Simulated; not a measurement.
Records of electronic-structure calculations.

```json
{"subject": "Cr2C(OH)2 MXene bilayer (AA) in a perpendicular field", "lattice_ang": [[3.0186, -0.0, 0.0], [-1.5093, 2.6142, 0.0], [0.0, 0.0, 31.4206]], "atoms": [["H", 0.3333, 0.6667, 0.2864], ["O", 0.3333, 0.6667, 0.3173], ["Cr", 0.6667, 0.3333, 0.3568], ["C", 0.0, 0.0, 0.3878], ["Cr", 0.3333, 0.6667, 0.4185], ["O", 0.6667, 0.3333, 0.4585], ["H", 0.6667, 0.3333, 0.4895], ["H", 0.3333, 0.6667, 0.5105], ["O", 0.3333, 0.6667, 0.5415], ["Cr", 0.6667, 0.3333, 0.5815], ["C", 1.0, 1.0, 0.6122], ["Cr", 0.3333, 0.6667, 0.6432], ["O", 0.6667, 0.3333, 0.6827], ["H", 0.6667, 0.3333, 0.7136]], "method": "plane-wave DFT, PBE-D3(BJ), built-in PAW (and 2 further levels or steps)", "program": "unnamed code", "settings_of_one_run": "cutoff 420 eV, 18×18×1 k-mesh, Fermi-Dirac occupations, smearing width 0.02585 eV, collinear spin, 2 layers, stack Cr2C(OH)2 MXene bilayer (AA), PAW set soft 2, starting moments on C, Cr and O, summing to 5.38 μB", "cost": "11 runs, 34 min in all on 4 threads of Arm Neoverse V1, shared host (the runs of this entry)", "notes": "In doubt: warnings of the run leave room for a lower electronic state (in some of the runs), so energies may not be the lowest and differences between runs may mislead. The run is spin-polarised, with a total moment of 0.00 μB a cell (absolute 9.47). The program’s warnings: seeded moment not kept and xc potential rough in thin density. Semilocal functionals give gaps that are too small, and excitons are not included. The program flags that a lower electronic or magnetic state may exist in some of these runs, so differences between them are in doubt. The MXene’s terminations sit over the metal atoms of its far layer; the site over carbon or nitrogen, which some compounds prefer, was not run.", "results": {"gap_without_field": "0.333 eV", "ionisation_energy_upper_face": "1.58 eV", "electron_affinity_upper_face": "1.24 eV", "equivalent_conductor_thickness_atoms_held": "14.6 Å", "equivalent_conductor_thickness_atoms_relaxed": "17.6 Å"}}
```

[Logs are printed without paths, hosts, clocks, repeated set-up lines and the standing remarks that a program may print on its own settings, such as how far it seeks lower states.]

[Hosts, paths, dates, database ids (printed as entryN), source tags and the programs' standing remarks are cut or masked in the printed files.]

[Maps of the electrostatic potential energy from the program leave out the sawtooth potential of an applied field or a dipole correction, so their vacuum need not be flat; planar profiles and work functions include it.]
